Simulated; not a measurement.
## Quasiparticle gap of HfS2/HfS2 (1T bilayer)

Aim: the quasiparticle gap of HfS2/HfS2 (1T bilayer), starting from PBEsol.

Main program and level: unnamed code; PBEsol, then G0W0 on it, plane waves, PAW.

## Step 1: The starting structure

The cell holds 6 atoms: 2 Hf and 4 S. Its edges and angles: a = 3.640 Å, b = 3.640 Å, c = 44.800 Å, α = 90.0°, β = 90.0°, γ = 120.0°. Regions: layer 1 (HfS2), 3 atoms (1 Hf and 2 S); layer 2 (HfS2), 3 atoms (1 Hf and 2 S). Vacuum lies along c.

The start is a generated structure, not a measured one. At the settings of the band run the largest force is still 0.08 eV/Å. Spin-orbit coupling is left out unless a step names it. The Coulomb interaction is cut off across the vacuum.

## Step 2: Relaxing the structure

A relaxation at this level of theory: leftover forces would pass straight into the levels.

This step: DFT, PBEsol-D3(BJ), plane waves, PAW; PAW set soft_1.

Input file input.yaml:

```yaml
crystal:
  lattice:
    - [3.64, 0.0, 0.0]
    - [-1.82, 3.1523324698, 0.0]
    - [0.0, 0.0, 44.8]
  atoms:
    - { symbol: Hf, position: [0.0, 0.0, 0.4341517857] }
    - { symbol: S, position: [0.3333333333, 0.6666666667, 0.4665178572] }
    - { symbol: S, position: [0.6666666667, 0.3333333333, 0.4017857142] }
    - { symbol: Hf, position: [0.0, 0.0, 0.5658482143] }
    - { symbol: S, position: [0.3333333333, 0.6666666667, 0.5982142858] }
    - { symbol: S, position: [0.6666666667, 0.3333333333, 0.5334821428] }
  periodic: [true, true, false]
kpoints:
  mp_grid: { grid: [6, 6, 1] }
hamiltonian:
  xc: pbesol
  dispersion: d3bj
  pseudopotentials: { kind: paw, paw: { folder: soft_1 }, xc_functional: pbe }
scf:
  occupations: { method: fermi_dirac, width: 0.02 }
relax:
  f_tol: 0.01
  max_steps: 100
  cell: {}
```

Command:

```bash
dft run input.yaml --threads 8 --pin off --max-ram 17510MiB --backend cpu --events-out ev --progress --plain --runs-dir out
```

Numbers of over 12 decimals in the logs are rounded to 6 here.

Log:

```text
Engine: dft, aarch64-unknown-linux-gnu
Pseudopotentials: kind: paw
Pseudopotential: Hf, paw, valence charge 26, recommended cutoff 420 eV (normal), soft_1/Hf.paw
Pseudopotential: S, paw, valence charge 6, recommended cutoff 420 eV (normal), soft_1/S.paw
Functional definition: PBEsol
  exchange = pbesol_x
  correlation = pbesol_c
Crystal: 6 atoms, lattice volume = 514.057 Å³
Basis set: ecut = 420 eV, 9893 PW (Γ), exchange–correlation on 50×50×600 points (8 copies of the dense FFT grid, shifted against one another)
Bands: 46, of which v1, the nominal top of the filled ones, is band 38 counted from 1 (37 counted from 0)
Symmetry: 12 space group operations
Space group: P-3m1 (ITA 164), of the structure as read, at distance tolerance 8.0e-5 Å
k-points: 7 of 36
Non-local potential: Hf, projectors of the file, l = 0: 3, l = 1: 2, l = 2: 2, l = 3: 3
Non-local potential: S, projectors of the file, l = 0: 2, l = 1: 2, l = 2: 1
PAW form: soft (Blöchl's): semilocal exchange-correlation on the pseudo side does not see the compensation charge
PAW frozen core: Hf, regenerated for the run's functional, and the local potential with it (the file was generated under x = pbe(κ = 0.804, μ = 0.219515), c = pbe(β = 0.066725))
PAW frozen core: S, regenerated for the run's functional, and the local potential with it (the file was generated under x = pbe(κ = 0.804, μ = 0.219515), c = pbe(β = 0.066725))
PAW one-centre angular grid: Hf, 590 points (default); XC on 64 Gauss nodes
PAW one-centre angular grid: S, 110 points (default); XC on 64 Gauss nodes
Initial density: superposition of atomic densities (neutral atoms: chi_scale 0, normalization atom)
Initial wavefunctions: pseudopotential atomic-orbital guess
Functional: x = pbesol(κ = 0.804, μ = 0.123457), c = pbesol(β = 0.046)
SCF iter   1: F=—  HF=-34749.710913 eV  |F-HF|=—  |Δ(HF+E_count)|=         —  Δρ=2.58e-2  dr2=5.40e0  ethr=3.10e-3  ⟨swp⟩=16.0  Hψ=2146  notcnv=0
preconditioner: auto → Resta (q_TF=auto, 1.984 Å⁻¹)  ε∞=2.2  [insulator: Δε(μ)=2.047 eV  Ē_g=11.453 eV  σ=0.020 eV  W_gap=1.00  n_scr=28 (ndim 8)  ℏωp=12.7 eV  f_vac=0.724  D(μ)=0.00/eV (n_scr^D=0)  ε∞_Penn≈2.2  vacuum switching on, ρ_ref=9.5e-3 e/Å³]
SCF iter   2: F=—  HF=-34748.176692 eV  |F-HF|=—  |Δ(HF+E_count)|=    1.53e0  Δρ=1.02e-2  dr2=6.17e-1  ethr=3.10e-3  ⟨swp⟩=4.7  Hψ=841  notcnv=0  defer=16
SCF iter   3: F=—  HF=-34748.057377 eV  |F-HF|=—  |Δ(HF+E_count)|=   1.19e-1  Δρ=5.09e-3  dr2=1.32e-1  ethr=8.12e-4  ⟨swp⟩=3.9  Hψ=705  notcnv=0  defer=16
SCF iter   4: F=—  HF=-34748.039469 eV  |F-HF|=—  |Δ(HF+E_count)|=   1.79e-2  Δρ=2.12e-3  dr2=1.34e-2  ethr=1.74e-4  ⟨swp⟩=4.3  Hψ=787  notcnv=0  defer=16
SCF iter   5: F=—  HF=-34748.041516 eV  |F-HF|=—  |Δ(HF+E_count)|=   2.05e-3  Δρ=3.92e-4  dr2=4.51e-3  ethr=1.76e-5  ⟨swp⟩=3.0  Hψ=672  notcnv=0  defer=16
SCF iter   6: F=—  HF=-34748.041050 eV  |F-HF|=—  |Δ(HF+E_count)|=   4.66e-4  Δρ=1.97e-4  dr2=9.26e-4  ethr=5.93e-6  ⟨swp⟩=3.4  Hψ=652  notcnv=0  defer=16
SCF iter   7: F=—  HF=-34748.040992 eV  |F-HF|=—  |Δ(HF+E_count)|=   5.87e-5  Δρ=9.64e-5  dr2=3.98e-5  ethr=1.22e-6  ⟨swp⟩=3.6  Hψ=568  notcnv=0  defer=16
SCF iter   8: F=—  HF=-34748.040973 eV  |F-HF|=—  |Δ(HF+E_count)|=   1.85e-5  Δρ=2.47e-5  dr2=2.77e-6  ethr=5.23e-8  ⟨swp⟩=3.0  Hψ=671  notcnv=0  defer=16
SCF iter   9: F=—  HF=-34748.040976 eV  |F-HF|=—  |Δ(HF+E_count)|=   2.71e-6  Δρ=8.31e-6  dr2=3.90e-7  ethr=3.64e-9  ⟨swp⟩=3.0  Hψ=724  notcnv=0  defer=16
SCF iter  10: F=-34748.040977 eV  HF=-34748.040977 eV  |F-HF|=9.94e-9  |Δ(HF+E_count)|=   6.35e-7  Δρ=2.44e-6  dr2=4.95e-8  ethr=1.32e-10  ⟨swp⟩=7.9  Hψ=1684  notcnv=0
SCF 1 converged in 10 iterations: F = -34748.040977 eV  dr2 = 4.95e-8
  greatest PAW one-centre occupation: 0.998 electrons in one spin orbital (limit 2), on the Hf atom at site 3 (counted from 0), in its partial waves of l = 0
relax step   1: F+E_penalty+E_count = -34748.04097669 eV  Δ(F+E_penalty+E_count) = +0.000e0 eV  max|allowed force component| = 3.389e-1 eV/Å  Δτ_max = 0.0000 Å  P = -5.451 N/m  Ω = 514.057 Å³  fix = [c, alpha, beta]  reactions: c -0.000 N/m  (10 SCF iters, dr2 threshold 1.00e-7 eV, accepted)
[...]
relax step   2: F+E_penalty+E_count = -34748.14061804 eV  Δ(F+E_penalty+E_count) = -9.964e-2 eV  max|allowed force component| = 1.265e-1 eV/Å  Δτ_max = 0.1954 Å  P = +1.433 N/m  Ω = 489.028 Å³  energy of the carried Pulay correction = +1.526e-3 eV  fix = [c, alpha, beta]  reactions: c +0.000 N/m  (9 SCF iters, dr2 threshold 6.00e-7 eV, accepted)
[...]
relax step   3: F+E_penalty+E_count = -34748.14620319 eV  Δ(F+E_penalty+E_count) = -5.585e-3 eV  max|allowed force component| = 2.506e-2 eV/Å  Δτ_max = 0.0812 Å  P = +0.028 N/m  Ω = 492.813 Å³  energy of the carried Pulay correction = +1.290e-3 eV  fix = [c, alpha, beta]  reactions: c +0.000 N/m  (8 SCF iters, dr2 threshold 6.00e-7 eV, accepted)
[...]
relax step   4: F+E_penalty+E_count = -34748.14752672 eV  Δ(F+E_penalty+E_count) = -1.324e-3 eV  max|allowed force component| = 5.189e-2 eV/Å  Δτ_max = 0.0373 Å  P = -0.079 N/m  Ω = 492.291 Å³  energy of the carried Pulay correction = +1.322e-3 eV  fix = [c, alpha, beta]  reactions: c -0.000 N/m  (8 SCF iters, dr2 threshold 3.92e-8 eV, accepted)
[...]
relax step   5: F+E_penalty+E_count = -34748.14795512 eV  Δ(F+E_penalty+E_count) = -4.284e-4 eV  max|allowed force component| = 6.528e-3 eV/Å  Δτ_max = 0.0049 Å  P = +0.015 N/m  Ω = 492.820 Å³  energy of the carried Pulay correction = +1.290e-3 eV  fix = [c, alpha, beta]  reactions: c +0.000 N/m  (5 SCF iters, dr2 threshold 1.68e-7 eV, accepted)
[...]
relax step   6: F+E_penalty+E_count = -34748.14671020 eV  Δ(F+E_penalty+E_count) = +1.245e-3 eV  max|allowed force component| = 5.970e-3 eV/Å  Δτ_max = 0.0000 Å  P = +0.011 N/m  Ω = 492.820 Å³  fix = [c, alpha, beta]  reactions: c +0.000 N/m  stress off target by 1.07e-2 N/m on what of the cell is left free  SCF on the basis re-selected at this cell (its energy is not comparable with the rows above)  (9 SCF iters)
basis re-selected at this cell: Δ(F+E_penalty+E_count) = +1.245e-3 eV, ΔP = -0.004 N/m vs the last step (what re-selecting the basis moved, of the pressure what is left beyond the Pulay correction that the steps carried, after the strain that the cell walked since its last selection, with what the two solves' SCF thresholds leave and, on support functions, any second-order correction that the steps lacked; it is no measure of the basis error at this ecutwfc). The dense FFT grid was sized anew with the basis: this SCF ran on 24×24×300 points, the steps before it on 25×25×300, so part of this shift can come from that change (see relax.cell in the input reference). [rest of the remark cut]
SCF converged after 9 iterations
Free energy (F): -34748.146710 eV
Harris-Foulkes:  -34748.146710 eV  (|F-HF|=1.82e-10)
Internal energy: -34748.146710 eV  (E = F + TS)
E sigma→0 (E₀):  -34748.146710 eV
Fermi energy:    -5.749677 eV
--- Per-component energies (eV) ---
  E_band       = -1573.431280
  E_kinetic    = 1236.577756
  E_local      = -388138.476087  (includes V_loc(G=0)·N_el)
  E_nonlocal   = 274.839453
  E_hartree    = 193029.216397
  E_xc         = -881.248273
  E_vxc        = -839.515390  (∫ρ·V_xc dr)
  E_paw        = -17523.457342  (= ΣΔE_a)
  E_vpaw       = -165.289658  (= ΣTr[D̂ρ^β])
  E_aug_tail   = 0.000175  (compensation charges beyond the density's cutoff)
  E_ewald      = 177253.199303
  E_disp       = -1.548002  (pairwise vdW)
  E_core_change = 2.749910  (= ΣΔE_core)
  E_smearing   = -0.000000  (= −TS)
  E_closure    = 0.000000  (closes the sum)
  Σ components = -34748.146710   (vs F -34748.146710, Δ=0.00e0)
--- Forces (eV/Å), atoms counted from 1 ---
  atom   1  Hf     0.00000000    -0.00000000     0.00086645
  atom   2  S     -0.00000000    -0.00000000    -0.00451150
  atom   3  S      0.00000000     0.00000000     0.00596964
  atom   4  Hf    -0.00000000     0.00000000    -0.00086645
  atom   5  S      0.00000000    -0.00000000    -0.00596964
  atom   6  S     -0.00000000     0.00000000     0.00451150
  max |Σ_I F_I| component: 1.79e-17 eV/Å
--- 2D stress c σ (N/m, compression-positive) ---
        0.010740      -0.000000      -0.000000
        0.000000       0.010740       0.000000
       -0.000000       0.000000       0.000000
  P = ½ c Tr σ = 0.0107 N/m
--- Relaxed structure (5 steps of the walk, 5 accepted, 1 SCFs on fresh bases) ---
  F+E_penalty+E_count = -34748.14671020 eV   max|allowed force component| = 5.970e-3 eV/Å   (the final SCF, on the basis selected at the relaxed cell)
  cell:  # Å, volume = 492.8195 Å³
    - [3.564016, 0.0, 0]
    - [-1.782008, 3.086528, 0]
    - [0, 0, 44.8]
  atoms:
    - { symbol: Hf, position: [8.840114295263028e-19, 1.7680228590526148e-18, 0.437513] }
    - { symbol: S, position: [0.333333, 0.666667, 0.469996] }
    - { symbol: S, position: [0.666667, 0.333333, 0.405013] }
    - { symbol: Hf, position: [-8.84011429526312e-19, -1.768022859052615e-18, 0.562487] }
    - { symbol: S, position: [0.333333, 0.666667, 0.594987] }
    - { symbol: S, position: [0.666667, 0.333333, 0.530004] }
```

The job ended after 11 s (8 threads of Arm Neoverse V1, shared host; peak memory 1.1 GiB).

Step by step:

```csv
step,energy less that of the first step (eV),largest force component (eV/Å),volume (Å³)
1,0.0000,0.3389,514.06
2,-0.0996,0.1265,489.03
3,-0.1052,0.0251,492.81
4,-0.1066,0.0519,492.29
5,-0.1070,0.0065,492.82
6*,-0.1057,0.0060,492.82
```

Relaxation steps marked * repeat the geometry before them on a plane-wave basis chosen anew for their cell, so energy and pressure can jump there.

The run keeps the 12 symmetry operations that it works with, so distortions that break them were not tested.

```csv
cell as run,before,after,change
a (Å),3.640,3.564,-2.1 %
b (Å),3.640,3.564,-2.1 %
```

The atoms that moved most (Å, along periodic axes as changes of fractional coordinates times the final cell, across vacuum about the mean position):

```csv
atom,dx,dy,dz,length
S6,0.000,0.000,-0.156,0.156
S2,0.000,0.000,0.156,0.156
Hf4,0.000,0.000,-0.151,0.151
Hf1,0.000,0.000,0.151,0.151
S3,0.000,0.000,0.145,0.145
S5,0.000,0.000,-0.145,0.145
```

The relaxed structure:

```xyz
6
Lattice="3.5640 0.0000 0.0000 -1.7820 3.0865 0.0000 0.0000 0.0000 44.8000" Properties=species:S:1:pos:R:3
Hf    0.0000    0.0000   19.6006
S     0.0000    2.0577   21.0558
S     1.7820    1.0288   18.1446
Hf    0.0000    0.0000   25.1994
S     0.0000    2.0577   26.6554
S     1.7820    1.0288   23.7442
```

## Step 3: The PBEsol band structure

The cheap functional maps the bands first; the places of the edges decide which points the dearer methods must see.

This step: DFT, PBEsol, plane waves, PAW; PAW set soft_1.

The cell differs from the one that the last finished run ended in (c 44.800 → 40.200 Å).

Input file input.yaml:

```yaml
crystal:
  lattice:
    - [3.5640158242, 0.0, 0.0]
    - [-1.7820079121, 3.0865282433, 0.0]
    - [0.0, 0.0, 40.2]
  atoms:
    - { symbol: Hf, position: [0.0, 0.0, 0.4303632353] }
    - { symbol: S, position: [0.3333333333, 0.6666666667, 0.4665628858] }
    - { symbol: S, position: [0.6666666667, 0.3333333333, 0.3941438441] }
    - { symbol: Hf, position: [0.0, 0.0, 0.5696367647] }
    - { symbol: S, position: [0.3333333333, 0.6666666667, 0.6058561559] }
    - { symbol: S, position: [0.6666666667, 0.3333333333, 0.5334371142] }
  periodic: [true, true, false]
kpoints:
  mp_grid: { grid: [6, 6, 1] }
  band_path:
    path:
      - [0, 0, 0]
      - [0.5, 0, 0]
      - [0.3333333333333, 0.3333333333333, 0]
      - [0, 0, 0]
    npoints: 10
hamiltonian:
  xc: pbesol
  pseudopotentials: { kind: paw, paw: { folder: soft_1 }, xc_functional: pbe }
scf:
  occupations: { method: fermi_dirac, width: 0.02 }
  n_extra_bands: 6
output:
  eigenvalues: true
  forces: true
  stress: true
  write_density: true
  write_potential: true
  elf: true
  volumetric_format: npy
```

Log:

```text
[...]
Crystal: 6 atoms, lattice volume = 442.218 Å³
Basis set: ecut = 420 eV, 8505 PW (Γ), exchange–correlation on 48×48×540 points (8 copies of the dense FFT grid, shifted against one another)
Bands: 44, of which v1, the nominal top of the filled ones, is band 38 counted from 1 (37 counted from 0)
Symmetry: 12 space group operations
[...]
k-points: 7 of 36
[...]
SCF iter   1: F=—  HF=-34748.139561 eV  |F-HF|=—  |Δ(HF+E_count)|=         —  Δρ=2.72e-2  dr2=4.83e0  ethr=3.10e-3  ⟨swp⟩=15.6  Hψ=2164  notcnv=0
[...]
SCF iter  10: F=-34746.598711 eV  HF=-34746.598711 eV  |F-HF|=6.99e-8  |Δ(HF+E_count)|=   3.77e-7  Δρ=4.02e-6  dr2=7.18e-8  ethr=1.32e-10  ⟨swp⟩=29.9  Hψ=4113  notcnv=0
SCF 1 converged in 10 iterations: F = -34746.598711 eV  dr2 = 7.18e-8
[...]
NSCF: frozen V_eff on 31 k-points
SCF converged after 10 iterations
Free energy (F): -34746.598711 eV
[...]
Internal energy: -34746.598711 eV  (E = F + TS)
E sigma→0 (E₀):  -34746.598711 eV
Fermi energy:    -5.750123 eV
[...]
--- Forces (eV/Å), atoms counted from 1 ---
  atom   1  Hf    -0.00000000     0.00000000    -0.07770150
  atom   2  S      0.00000000     0.00000000    -0.03494095
  atom   3  S      0.00000000    -0.00000000    -0.05364451
  atom   4  Hf    -0.00000000    -0.00000000     0.07770150
  atom   5  S     -0.00000000     0.00000000     0.05364451
  atom   6  S      0.00000000    -0.00000000     0.03494095
  max |Σ_I F_I| component: 2.08e-17 eV/Å
--- 2D stress c σ (N/m, compression-positive) ---
        2.315403       0.000000       0.000000
        0.000000       2.315403       0.000000
        0.000000       0.000000       0.000000
  P = ½ c Tr σ = 2.3154 N/m
--- Band table (eV; the first three rows and the last of 7) ---
  k-point 0: bands = [... 34 lower, -6.3245, -6.3245, -6.1958, -6.1958, -4.3171, -4.3171, -4.2762, -4.2762, ... 2 higher]
  k-point 1: bands = [... 34 lower, -7.1059, -6.9827, -6.8129, -6.4793, -4.4837, -4.4547, -3.4695, -3.4549, ... 2 higher]
  k-point 2: bands = [... 34 lower, -7.6127, -7.4485, -7.2475, -6.9923, -5.0817, -5.0084, -2.5289, -2.4502, ... 2 higher]
  k-point 6: bands = [... 34 lower, -8.4108, -8.1616, -8.1616, -7.9982, -3.5381, -3.4004, -2.8439, -2.8439, ... 2 higher]
```

Elapsed: 4.7 s, on 8 threads; peak memory 1.2 GiB.

The column dr2 measures how far the density is from self-consistency, as an energy; F and HF (Harris–Foulkes) agree once it is small.

This step gave:

| Property | Result |
| --- | --- |
| filled bands | 38 |
| gap | 0.8998 eV |
| valence top at | Γ |
| conduction bottom at | M |
| least direct gap | 1.878 eV |
| cell height | 40.2 Å |
| thickness between outer atoms | 8.511 Å |
| ionisation potential (top face) | 6.196 eV |
| electron affinity (top face) | 5.296 eV |

The gap is indirect, with the least direct gap 0.98 eV higher.

Electronic bands along the path, in eV, zero at the top of the highest nominally filled band:

```csv
point,band 35,band 36,band 37,band 38,band 39,band 40,band 41,band 42
Γ,-0.13,-0.13,0.00,0.00,1.88,1.88,1.92,1.92
halfway,-1.11,-0.94,-0.93,-0.49,1.40,1.43,3.24,3.30
M,-1.85,-1.26,-1.10,-1.03,0.90,0.98,4.17,4.19
halfway,-2.30,-1.96,-1.69,-1.36,1.78,1.97,3.89,3.90
K,-2.21,-1.97,-1.97,-1.80,2.66,2.80,3.35,3.35
halfway,-1.79,-1.74,-0.83,-0.69,2.12,2.27,2.42,2.64
Γ,-0.13,-0.13,0.00,0.00,1.88,1.88,1.92,1.92
```

Electrostatic potential energy in the ca plane at fractional y = 0.000, with atoms of Hf within 0.2 Å of it. With pseudopotentials it is smooth inside the atoms' cores, unlike the true potential.

Ten even steps from '0' (-39 eV) to '9' (0 eV), each cell a mean:
```
99999999999999999999872010058999999974011037
99999999999999999999875201368999999986300258
99999999999999999999887656788999999888765678
99999999999999999998888888888899998888888888
99999999999999999998888888887889998878888888
99999999999999999999888777888899999888877788
99999999999999999999886433578999999987533478
99999999999999999999873000168999999985100047
99999999999999999999861032047999999974023026
```
Columns run along c (16.0 Å, from fractional 0.21 to 0.61 of the cell; values clipped at the 3rd and 97th percentile), rows up along a (3.6 Å). Atoms in or near the plane, at fractional coordinates: Hf at (0.43, 0.00), Hf at (0.57, 0.00).

ELF in the ca plane at fractional y = 0.000, with atoms of Hf within 0.2 Å of it. It is the smooth field of the valence electrons, not physical close to the nuclei.

Ten even steps from '0' (0.00) to '9' (0.85), each cell a mean:
```
00000000000000000001105999720100000102899940
00000000000000000023322577413320002331477522
00000000000000001357873111257751025775211247
00000000000000013578997422589973037998522479
00000000000000013689998523689973038998632589
00000000000000002478886211478862027887311268
00000000000000000135642343235531014653244224
00000000000000000011213899611210001212699731
00000000000000000000005999820000000003899950
```
Columns run along c (16.0 Å, from fractional 0.21 to 0.61 of the cell), rows up along a (3.6 Å). Atoms in or near the plane, at fractional coordinates: Hf at (0.43, 0.00), Hf at (0.57, 0.00).

(Part 1 of 2 ends here.)

[Paths, hosts, dates, memory and timing lines, banners, echoed tables and standing remarks are left out of the program output.]

[Logs are printed without paths, hosts, clocks, repeated set-up lines and the standing remarks that a program may print on its own settings, such as how far it seeks lower states.]

[Runs of the session that timed out or met a known fault of the program may be left out.]

[Cells called generated may have been cut or substituted from an entry of the Crystallography Open Database or the Materials Project.]

[Hosts, paths, dates, database ids (printed as entryN), source tags and the programs' standing remarks are cut or masked in the printed files.]
